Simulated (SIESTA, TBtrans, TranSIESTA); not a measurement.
# Transport through Pb(111) with the stacking steps - + + -, part 2 of 2

Which level of theory is enough for the transmission of Pb(111) with the stacking steps - + + -? The current runs along the third cell vector; the first and last atoms are layers of the leads.

SIESTA 5.4.2, TranSIESTA 5.4.2 and TBtrans 5.4.2; PBE, numerical atomic orbitals (DZP), PseudoDojo norm-conserving files converted to PSML; other levels are named step by step (the session's first sound run).

So far, transmission at the Fermi level: step 4 (T(E) at 0 V, case PBE, DZP) 1.06; step 6 (transmission at zero bias, case basis TZP, energy shift 0.002 Ry) 1.04; step 8 (transmission at zero bias, case basis SZ) 1.10.

### Step 9. The junction at zero bias, case periodic cell

This step: PBE, numerical atomic orbitals (DZP), PseudoDojo norm-conserving files converted to PSML; periodic run of the junction (SIESTA 5.4.2).

Changed here: periodic cell. A periodic run needs no contour and no self-energies in its cycle; at zero bias it agrees with the open one where the leads screen well.

File DEV.fdf:

```
SystemLabel DEV
NumberOfAtoms 16
NumberOfSpecies 1
%block ChemicalSpeciesLabel
  1 82 Pb
%endblock ChemicalSpeciesLabel
LatticeConstant 1.0 Ang
%block LatticeVectors
  3.556747 0.000000 0.000000
  1.778374 3.080233 0.000000
  0.000000 0.000000 46.465150
%endblock LatticeVectors
AtomicCoordinatesFormat Ang
%block AtomicCoordinatesAndAtomicSpecies
  0.000000 0.000000 1.452036 1
  1.778374 1.026744 4.356108 1
  3.556747 2.053489 7.260180 1
  0.000000 0.000000 10.164251 1
  1.778374 1.026744 13.068323 1
  3.556747 2.053489 15.972395 1
  1.778374 1.026744 18.876467 1
  3.556747 2.053489 21.780539 1
  0.000000 0.000000 24.684611 1
  3.556747 2.053489 27.588683 1
  0.000000 0.000000 30.492754 1
  1.778374 1.026744 33.396826 1
  3.556747 2.053489 36.300898 1
  0.000000 0.000000 39.204970 1
  1.778374 1.026744 42.109042 1
  3.556747 2.053489 45.013114 1
%endblock AtomicCoordinatesAndAtomicSpecies
XC.Functional GGA
XC.Authors PBE
PAO.BasisSize DZP
PAO.EnergyShift 0.01 Ry
PAO.SplitNorm 0.15
Mesh.Cutoff 250 Ry
ElectronicTemperature 300 K
Spin non-polarized
MaxSCFIterations 200
SCF.MustConverge true
SCF.DM.Tolerance 0.0001
SCF.H.Tolerance 0.001 eV
SCF.Mixer.Method Pulay
SCF.Mixer.Weight 0.05
SCF.Mixer.History 10
WriteMullikenPop 1
%block kgrid.MonkhorstPack
  8 0 0 0.0
  0 8 0 0.0
  0 0 2 0.0
%endblock kgrid.MonkhorstPack
%block TS.Elecs
  Left
  Right
%endblock TS.Elecs
%block TS.Elec.Left
  HS ELEC.TSHS
  DM-init bulk
  chemical-potential Left
  semi-inf-direction -A3
  electrode-position 1
  bulk true
  Eta 0.0001 eV
  Out-of-core true
  tbt.Out-of-core false
%endblock TS.Elec.Left
%block TS.Elec.Right
  HS ELEC.TSHS
  DM-init bulk
  chemical-potential Right
  semi-inf-direction +A3
  electrode-position end -1
  bulk true
  Eta 0.0001 eV
  Out-of-core true
  tbt.Out-of-core false
%endblock TS.Elec.Right
%block TS.ChemPots
  Left
  Right
%endblock TS.ChemPots
%block TS.ChemPot.Left
  mu V/2
  contour.eq
    begin
      C-Left
      T-Left
    end
%endblock TS.ChemPot.Left
%block TS.Contour.C-Left
  part circle
  from -40.0 eV + V/2 to -10 kT + V/2
  points 25
  method g-legendre
%endblock TS.Contour.C-Left
%block TS.Contour.T-Left
  part tail
  from prev to inf
  points 10
  method g-fermi
%endblock TS.Contour.T-Left
%block TS.ChemPot.Right
  mu -V/2
  contour.eq
    begin
      C-Right
      T-Right
    end
%endblock TS.ChemPot.Right
%block TS.Contour.C-Right
  part circle
  from -40.0 eV - V/2 to -10 kT - V/2
  points 25
  method g-legendre
%endblock TS.Contour.C-Right
%block TS.Contour.T-Right
  part tail
  from prev to inf
  points 10
  method g-fermi
%endblock TS.Contour.T-Right
TS.Elecs.Neglect.Principal true
TS.Contours.Eq.Pole 2.5 eV
%block TS.Contours.nEq
  neq
%endblock TS.Contours.nEq
%block TS.Contour.nEq.neq
  part line
  from -|V|/2 - 5 kT to |V|/2 + 5 kT
  delta 0.02 eV
  method mid-rule
%endblock TS.Contour.nEq.neq
Diag.ParallelOverK true
SaveElectrostaticPotential true
DM.UseSaveDM true
SolutionMethod diagon
TS.HS.Save true
```

Started as:

```
> OMP_NUM_THREADS=1 mpirun -n 4 siesta DEV.fdf > periodic.scf0.out
```

It took 88 s on 4 MPI ranks of Arm Neoverse N1, shared host; peak memory 0.96 GiB.

Counted from each run's Fermi level, the end layer's on-site energies lie 0.0076 eV from those of the bulk electrode, a small step on average.

### Step 10. Transmission at zero bias, case periodic cell

This step: PBE, numerical atomic orbitals (DZP), PseudoDojo norm-conserving files converted to PSML; Hamiltonian of the periodic cell between leads' self-energies (TBtrans 5.4.2).

File TBT.fdf:

```
TS.Voltage 0 eV
TBT.HS DEV.TSHS
%block TBT.k
  14 0 0 0.0
  0 14 0 0.0
  0 0 1 0.0
%endblock TBT.k
%block TBT.Contour.line
  from -1.02 eV to 1.02 eV
  delta 0.04 eV
  method mid-rule
%endblock TBT.Contour.line
TBT.T.Bulk true
TBT.DOS.Gf true
TBT.T.Eig 0
TBT.Elecs.Eta 0.0001 eV
%include DEV.fdf
```

Started as:

```
> OMP_NUM_THREADS=1 mpirun -n 4 tbtrans TBT.fdf > periodic.tbt0.out
```

Elapsed: 48 s, on 4 MPI ranks; peak memory 0.2 GiB.

One spin. Table of transmission by energy, zero at the Fermi level:

```
energy (eV)  transmission
     -1.000         0.921
     -0.920         0.930
     -0.880         0.935
     -0.800         0.950
     -0.720         0.958
     -0.640          1.01
     -0.600         0.990
     -0.520          1.04
     -0.440          1.04
     -0.360          1.02
     -0.320          1.00
     -0.240         0.998
     -0.200          1.02
     -0.160          1.01
     -0.120          1.01
     -0.040         0.991
      0.000          1.05
      0.040          1.07
      0.120          1.03
      0.160          1.02
      0.240          1.02
      0.320          1.02
      0.360          1.03
      0.440          1.01
      0.520          1.04
      0.600         0.985
      0.640         0.967
      0.720         0.909
      0.800         0.978
      0.880          1.08
      0.920          1.09
      1.000          1.13
```

The conductance is 1.03 G0, within 0.5 % of that of the case PBE, DZP. Per area that is a resistance of 0.00137 Ω µm², or 0.233 fΩ m² once the contact resistance of the lead's 1.248 channels (thermal mean) is taken off.

### Step 11. The junction at zero bias, case basis SZP

This step: PBE, numerical atomic orbitals (SZP), PseudoDojo norm-conserving files converted to PSML; open system by non-equilibrium Green functions (TranSIESTA 5.4.2).

Changed here: basis SZP. A smaller basis is cheaper as a rule and a larger one more complete; the conductance shows what that is worth. The electrode was run again at this level first.

Edit DEV.fdf of step 9 so:

```diff
@@ -33,3 +33,3 @@
 XC.Authors PBE
-PAO.BasisSize DZP
+PAO.BasisSize SZP
 PAO.EnergyShift 0.01 Ry
@@ -41,4 +41,6 @@
 SCF.MustConverge true
-SCF.DM.Tolerance 0.0001
-SCF.H.Tolerance 0.001 eV
+SCF.DM.Tolerance 0.002
+SCF.H.Tolerance 0.03 eV
+TS.SCF.DM.Tolerance 0.0001
+TS.SCF.H.Tolerance 2.205e-04 Ry
 SCF.Mixer.Method Pulay
@@ -136,3 +138,5 @@
 DM.UseSaveDM true
-SolutionMethod diagon
-TS.HS.Save true
+SolutionMethod transiesta
+TS.Voltage 0 eV
+TS.SCF.dQ.Converge false
+TS.Contours.nEq.Eta 0.005 eV
```

Started as:

```
> OMP_NUM_THREADS=1 mpirun -n 4 siesta DEV.fdf > szp.scf0.out
```

Run time: 79 s. Hardware: 4 MPI ranks; peak memory 0.87 GiB.

The open region is not held to a fixed charge; it ends 6.6e-4 electron over neutrality, which is small.

### Step 12. Transmission at zero bias, case basis SZP

This step: PBE, numerical atomic orbitals (SZP), PseudoDojo norm-conserving files converted to PSML; open system by non-equilibrium Green functions (TBtrans 5.4.2).

Edit TBT.fdf of step 10 so:

```diff
@@ -1,3 +1,2 @@
 TS.Voltage 0 eV
-TBT.HS DEV.TSHS
 %block TBT.k
```

Started as:

```
> OMP_NUM_THREADS=1 mpirun -n 4 tbtrans TBT.fdf > szp.tbt0.out
```

Elapsed: 25 s, on 4 MPI ranks; peak memory 0.2 GiB.

One spin. Table of transmission by energy, zero at the Fermi level:

energy (eV), transmission and a bar from the least value:
```
   -1.000       0.93 ###
   -0.960       0.95 #####
   -0.880       0.93 ###
   -0.840       0.94 ####
   -0.800       0.96 #######
   -0.720       0.95 #####
   -0.680       0.97 ########
   -0.640       1.02 ###############
   -0.560       1.04 ##################
   -0.520       1.04 ###################
   -0.480       1.04 ###################
   -0.440       1.04 ##################
   -0.400       1.03 #################
   -0.360       1.02 ###############
   -0.280       0.98 ##########
   -0.240       1.01 ##############
   -0.200       1.02 ###############
   -0.120       1.00 #############
   -0.080       0.99 ###########
   -0.040       1.00 #############
    0.000       1.07 ######################
    0.040       1.07 ######################
    0.080       1.06 ####################
    0.120       1.03 #################
    0.200       1.01 ###############
    0.240       1.02 ###############
    0.280       1.02 ################
    0.320       1.03 #################
    0.360       1.03 #################
    0.400       1.02 ###############
    0.440       1.01 ##############
    0.520       1.05 ###################
    0.560       1.02 ###############
    0.640       0.98 ##########
    0.680       0.92 #
    0.720       0.91 
    0.800       0.98 ##########
    0.840       1.01 ##############
    0.880       1.08 ########################
    0.960       1.11 #############################
    1.000       1.12 ##############################
```

The conductance is 1.04 G0, within 0.5 % of that of the case PBE, DZP. Per area that is a resistance of 0.00136 Ω µm², or 0.224 fΩ m² once the contact resistance of the lead's 1.248 channels (thermal mean) is taken off.

### Step 13. The ladder of levels

This step: transmission of one junction over levels of basis, functional and code, with cost (SIESTA post-processed).

The levels are set side by side. They share one geometry, unless a row names other leads, so they differ by the settings that each row names.

Times from shared hosts. Ladder, by row:

```csv
level,program,"T at E_F, sum over listed spins",conductance (G0),r.m.s. of T(E) from the first row,"core-minutes, all zero-bias steps"
"PBE, DZP",TBtrans,1.062,1.038,0,12.8
"basis TZP, energy shift 0.002 Ry",TBtrans,1.038,1.025,0.01491,51.21
basis SZ,TBtrans,1.096,1.065,0.04633,2.68
periodic cell,TBtrans,1.048,1.035,0.006744,9.66
basis SZP,TBtrans,1.066,1.042,0.004249,7.45
```

1e-10 stands for smaller values and for energies where a level's lead has no channel. The transmission by energy, zero at the Fermi level:

```csv
energy (eV),"PBE, DZP","basis TZP, energy shift 0.002 Ry",basis SZ,periodic cell,basis SZP
-1.000,0.926,0.921,0.935,0.921,0.929
-0.840,0.933,0.926,0.963,0.924,0.936
-0.720,0.946,0.934,1.00,0.958,0.947
-0.560,1.04,1.03,1.06,1.03,1.04
-0.520,1.04,1.03,1.07,1.04,1.04
-0.440,1.04,1.03,1.05,1.04,1.04
-0.280,0.976,0.973,1.03,0.974,0.978
-0.200,1.02,1.01,1.02,1.02,1.02
-0.160,1.00,1.00,1.01,1.01,1.00
0.000,1.06,1.04,1.10,1.05,1.07
0.040,1.06,1.06,1.09,1.07,1.07
0.160,1.02,1.03,1.02,1.02,1.02
0.280,1.02,1.02,1.02,1.02,1.02
0.440,1.01,1.01,1.01,1.01,1.01
0.520,1.04,1.03,1.03,1.04,1.05
0.560,1.02,0.978,1.03,1.03,1.02
0.720,0.911,0.913,0.911,0.909,0.910
0.840,1.01,0.996,0.916,0.999,1.01
1.000,1.13,1.08,1.04,1.13,1.12
```

### Step 14. The electrode run with other settings

This step: PBE0 asked for; the program keeps three quarters of PBE exchange and adds no exact exchange, numerical atomic orbitals (DZP), PseudoDojo norm-conserving files converted to PSML; periodic bulk run (SIESTA 5.4.2).

System of this step: principal layer of the lead. The cell holds 3 atoms: 3 Pb. Cell: a = 3.557 Å, b = 3.557 Å, c = 8.712 Å, α = 90.0°, β = 90.0°, γ = 60.0°. The structure's axis is c.

File ELEC.fdf:

```
SystemLabel ELEC
NumberOfAtoms 3
NumberOfSpecies 1
%block ChemicalSpeciesLabel
  1 82 Pb
%endblock ChemicalSpeciesLabel
LatticeConstant 1.0 Ang
%block LatticeVectors
  3.556747 0.000000 0.000000
  1.778374 3.080233 0.000000
  0.000000 0.000000 8.712216
%endblock LatticeVectors
AtomicCoordinatesFormat Ang
%block AtomicCoordinatesAndAtomicSpecies
  0.000000 0.000000 1.452036 1
  1.778374 1.026744 4.356108 1
  3.556747 2.053489 7.260180 1
%endblock AtomicCoordinatesAndAtomicSpecies
XC.Functional GGA
XC.Authors PBE0
PAO.BasisSize DZP
PAO.EnergyShift 0.01 Ry
PAO.SplitNorm 0.15
Mesh.Cutoff 250 Ry
ElectronicTemperature 300 K
Spin non-polarized
MaxSCFIterations 50
SCF.MustConverge true
SCF.DM.Tolerance 0.0001
SCF.H.Tolerance 0.001 eV
SCF.Mixer.Method Pulay
SCF.Mixer.Weight 0.05
SCF.Mixer.History 10
WriteMullikenPop 1
%block kgrid.MonkhorstPack
  8 0 0 0.0
  0 8 0 0.0
  0 0 12 0.0
%endblock kgrid.MonkhorstPack
Diag.ParallelOverK true
TS.HS.Save true
TS.DE.Save true
```

Started as:

```
> OMP_NUM_THREADS=1 mpirun -n 4 siesta ELEC.fdf > dzp.v0.lead.out
```

Run time: 9.8 s. Hardware: 4 MPI ranks; peak memory 0.66 GiB.

The run finished. A setting was moved off its sound value on purpose, so it serves as a test and not as the result.

The fault put into the input: a hybrid functional that the program lacks (xc = "PBE0").

The program accepts the name PBE0 as a GGA: it keeps three quarters of PBE's exchange and adds no exact exchange, so the exchange is simply too weak. A semilocal functional has to be chosen.

### Step 15. Self-consistent junction, 0 V, case PBE0 asked for

This step: PBE0 asked for; the program keeps three quarters of PBE exchange and adds no exact exchange, numerical atomic orbitals (DZP), PseudoDojo norm-conserving files converted to PSML; open system by non-equilibrium Green functions (TranSIESTA 5.4.2).

System of this step: Pb(111) with the stacking steps - + + -. The cell holds 16 atoms: 16 Pb. Cell: a = 3.557 Å, b = 3.557 Å, c = 46.465 Å, α = 90.0°, β = 90.0°, γ = 60.0°. Regions: left electrode layer, 3 atoms (3 Pb); scattering region, 10 atoms (10 Pb); right electrode layer, 3 atoms (3 Pb). The structure's axis is c.

Changed here: PBE0 asked for. The pseudopotentials stay those of the first functional, a mismatch that the program tolerates. The electrode was run again at this level first.

Edit DEV.fdf of step 11 so:

```diff
@@ -32,4 +32,4 @@
 XC.Functional GGA
-XC.Authors PBE
-PAO.BasisSize SZP
+XC.Authors PBE0
+PAO.BasisSize DZP
 PAO.EnergyShift 0.01 Ry
@@ -39,3 +39,3 @@
 Spin non-polarized
-MaxSCFIterations 200
+MaxSCFIterations 50
 SCF.MustConverge true
```

Started as:

```
> OMP_NUM_THREADS=1 mpirun -n 4 siesta DEV.fdf > dzp.v0.scf0.out
```

Run time: 2.8 min. Hardware: 4 MPI ranks; peak memory 0.96 GiB.

The run finished; it serves as a test, and its numbers are not taken as the result.

Side by side:

| quantity | this run | sound run | difference |
| --- | --- | --- | --- |
| excess charge of the open region (e) | 0.00307 | 1.540e-4 | 0.00292 |

### Step 16. Transmission at zero bias, case PBE0 asked for

This step: PBE0 asked for; the program keeps three quarters of PBE exchange and adds no exact exchange, numerical atomic orbitals (DZP), PseudoDojo norm-conserving files converted to PSML; open system by non-equilibrium Green functions (TBtrans 5.4.2).

TBT.fdf is that of step 12.

Started as:

```
> OMP_NUM_THREADS=1 mpirun -n 4 tbtrans TBT.fdf > dzp.v0.tbt0.out
```

Wall time 48 s (4 MPI ranks); peak memory 0.2 GiB.

The run finished; it serves as a test, and its numbers are not taken as the result.

Side by side:

```
                       quantity  this run  sound run  difference
transmission at the Fermi level    1.0712     1.0621     0.00917
      open channels of the lead    1.2901     1.2292      0.0609
               conductance (G₀)    1.0717     1.0379      0.0338
    conductance per area (S/m²)  7.580e14   7.341e14      2.4e13
```

### Step 17. Outcome

| Item | Value |
| --- | --- |
| conductance, PBE, DZP | 1.04 G₀ |
| conductance, basis TZP, energy shift 0.002 Ry | 1.02 G₀ |
| conductance, basis SZ | 1.07 G₀ |
| conductance, periodic cell | 1.03 G₀ |
| conductance, basis SZP | 1.04 G₀ |

In words: The conductance is 1.04 G0 by PBE, DZP and spans 1.02 (basis TZP, energy shift 0.002 Ry) to 1.07 G0 (basis SZ) over the 5 levels of the ladder counted here; side tests aren't counted. So the choice moves it by 3.9 %; the share of each level's own lead channels that is reflected runs from 16 to 18 %. In the case PBE, DZP the junction passes 83 % of what the lead's channels allow. Among rungs that give a conductance the cost spans 2.7 to 51 core-minutes on shared hosts, where costs within about 30 % count as alike and the number of cycles enters too; among the ladder's rungs the cheapest within 10 % of the conductance by PBE, DZP is basis SZ, a match at the Fermi level that need not hold over the whole curve. The geometry stands as built, unrelaxed. The transverse mesh and the energy step were not refined, so the conductance is not shown to be converged. TranSIESTA warns that the electrodes have fewer than the 20 k-points along the current that it recommends. Spin-orbit coupling is left out. Of the session's 19 records, 4 are not shown: repeated electrode runs and relaxations, cycles of the same form as earlier ones, some side tests of settings, or summaries that rest on unsound runs.

[Logs are printed without paths, hosts, clocks, repeated set-up lines and the standing remarks that a program may print on its own settings, such as how far it seeks lower states.]

[Hosts, paths, dates, database ids (printed as entryN), source tags and the programs' standing remarks are cut or masked in the printed files.]
